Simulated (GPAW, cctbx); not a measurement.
# What do these deviations say about the bonding?

Hg3WCl6, P-31m (no. 162), a = 6.3862 Å, b = 6.3862 Å, c = 9.2377 Å, α = 90.00°, β = 90.00°, γ = 120.00°.

| atom | mult. | x | y | z |
| --- | --- | --- | --- | --- |
| Hg1 | 2 | 2/3 | 1/3 | 1/2 |
| Hg2 | 1 | 0 | 0 | 1/2 |
| W1 | 1 | 0 | 0 | 0 |
| Cl1 | 6 | 0.2947 | 0.2947 | 0.8542 |

The cell comes from substitution in a known structure type and wasn't matched to any measured phase.

Absolute values of the static structure factors of the conventional cell from DFT (PBE, GPAW) against free spherical atoms, in electrons:

| hkl | d (Å) | free atoms | crystal |
| --- | --- | --- | --- |
| 001 | 9.238 | 103.57 | 103.39 |
| 100 | 5.531 | 84.26 | 84.22 |
| 101 | 4.745 | 77.58 | 77.47 |
| 002 | 4.619 | 272.31 | 272.03 |
| 102 | 3.545 | 63.59 | 63.31 |
| 110 | 3.193 | 243.06 | 242.59 |
| 003 | 3.079 | 221.41 | 222.01 |
| 1 1 -1 | 3.018 | 119.10 | 119.08 |
| 111 | 3.018 | 221.00 | 221.45 |
| 200 | 2.765 | 46.38 | 45.91 |

**Question.** Which way does charge move, and which reflections show it best?

Project each element's phase sum on the total phase. |F| rises if density moves to atoms that scatter in phase and falls if it moves to atoms that scatter against it; the rule is for low angles, since changes of shape take over beyond. Where all elements are in phase the terms compete, and the compactness of the donor's and the acceptor's density matters too.

| hkl | Hg in phase | W in phase | Cl in phase | change (e) | (%) |
| --- | --- | --- | --- | --- | --- |
| 001 | +3.0 | -1.0 | -3.7 | -0.18 | -0.2 |
| 100 | 0.0 | +1.0 | +0.9 | -0.04 | 0.0 |
| 101 | 0.0 | +1.0 | +0.5 | -0.11 | -0.1 |
| 002 | +3.0 | +1.0 | -1.5 | -0.28 | -0.1 |
| 102 | 0.0 | +1.0 | -0.2 | -0.28 | -0.4 |
| 110 | +3.0 | +1.0 | -2.8 | -0.46 | -0.2 |
| 003 | +3.0 | -1.0 | +5.5 | +0.60 | +0.3 |
| 1 1 -1 | +3.0 | -1.0 | -2.2 | -0.02 | 0.0 |

Low-angle reflections that set elements apart and change by more than 0.05 e: 001, 101, 002, 102, 110 and 003 (100 and 1 1 -1 hardly move and tell little). The signs fit a gain of density on Cl and a loss on Hg and W. The best witness is 102, -0.4 %, where Cl enters with -0.2. The real-space density agrees: Voronoi charges Hg +0.06, W +0.54, Cl -0.12 e. The shortest bond, W–Cl, has Δρ = +0.12 e/Å³ at its midpoint, on a slope that rises towards one atom.

Measured cost of the runs behind these results (Hg3WCl6), on shared hosts:

| program | run | level | atoms | k-mesh | cutoff | hardware | wall time |
| --- | --- | --- | --- | --- | --- | --- | --- |
| GPAW | relaxation | PBE | 10 | 3×3×2 | 570 eV | 4 MPI ranks of Arm Neoverse V1 | 8.8 min |
| GPAW | SCF and density | PBE | 10 | 4×4×2 | 450 eV | 4 MPI ranks of Arm Neoverse V1 | 37 s |
| cctbx | structure factors | – | – | – | – | 1 thread of Arm Neoverse V1 | 0.46 s |

Each time is that of one step. Some steps read the files of earlier runs, which need not all be listed here.
